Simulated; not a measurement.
**SnO (model cell, started as wurtzite): phonons and vibrational spectra**

It takes space group P6_3mc (No. 186, hexagonal). Conventional cell: a = 4.087 Å, b = 4.087 Å, c = 5.390 Å, α = 90.00°, β = 90.00°, γ = 120.00°. Sn has 4 O at 2.20 to 2.41 Å nearest. Nearest to O lie 4 Sn at 2.20 to 2.41 Å. Farther neighbours and most contacts between anions are not listed.

| Item | Value |
| --- | --- |
| method | DFT PBEsol, scalar-relativistic, plane waves, PAW |
| program | unnamed code |
| settings of one run | cutoff 420 eV, 9×9×4 k-mesh, 3×3×2 q-mesh, fixed occupations |
| cost | 4 runs, 14 min in all on 4 threads of Arm Neoverse V2, shared host (the runs of this entry) |
| notes | The structure was built from a prototype and need not be the compound’s stable phase. The program’s warnings: phonon interpolation lacks quadrupole term and vibrations at or below zero. The program warns that the interpolation holds no quadrupole term, so branches close to Γ can be off in this crystal. Spin-orbit coupling is left out, which can matter for the heavy elements here. The starting cell was built on a prototype and not taken from a measurement, so the phase need not exist. With the macroscopic field of the longitudinal modes the top of the zone-centre spectrum lies at 391 cm⁻¹, against 271 cm⁻¹ without it. Averaged over orientations, the strongest Raman line at 532 nm and 300 K is at 271 cm⁻¹, among the modes without the field; their longitudinal partners can be Raman active too. The tensors are the static, non-resonant ones, while 532 nm light (2.33 eV) lies above the computed gap. With the field response the log warns that the k mesh is coarse for the force constants too, so the frequencies may not be converged. These are harmonic frequencies at zero temperature: anharmonic shifts, linewidths and thermal expansion are left out. |
| space group after relaxation (within 0.01 Å) | P6_3mc |
| volume per atom | 19.5 Å³ |
| gap on the k-mesh | 1.14 eV |
| highest optical mode at the zone centre (no LO-TO term) | 271 cm⁻¹ |
| top of the zone-centre spectrum with the field | 391 cm⁻¹ |
| lowest optical zone-centre mode | 40.5 cm⁻¹ |
| mean high-frequency dielectric constant | 11.4 |
| mean static dielectric constant | 23.8 |
| largest Born charge (third of the trace) | 2.66 e |
| lowest mode on the q mesh (acoustic modes at Γ apart) | -287 cm⁻¹ |
| highest frequency on the path or at a solved wavevector | 390 cm⁻¹ |
| imaginary modes on the 3×3×2 q mesh | yes |

Modes are clearly imaginary (beyond 10i cm⁻¹) at 4 of the 6 irreducible wavevectors, most at q = (0.333, 0.333, 0) (286.6i cm⁻¹), so this structure is not a minimum of the energy. Without the field, the optical modes at Γ span 40 to 271 cm⁻¹.

[Hosts, paths, dates, database ids (printed as entryN), source tags and the programs' standing remarks are cut or masked in the printed files.]
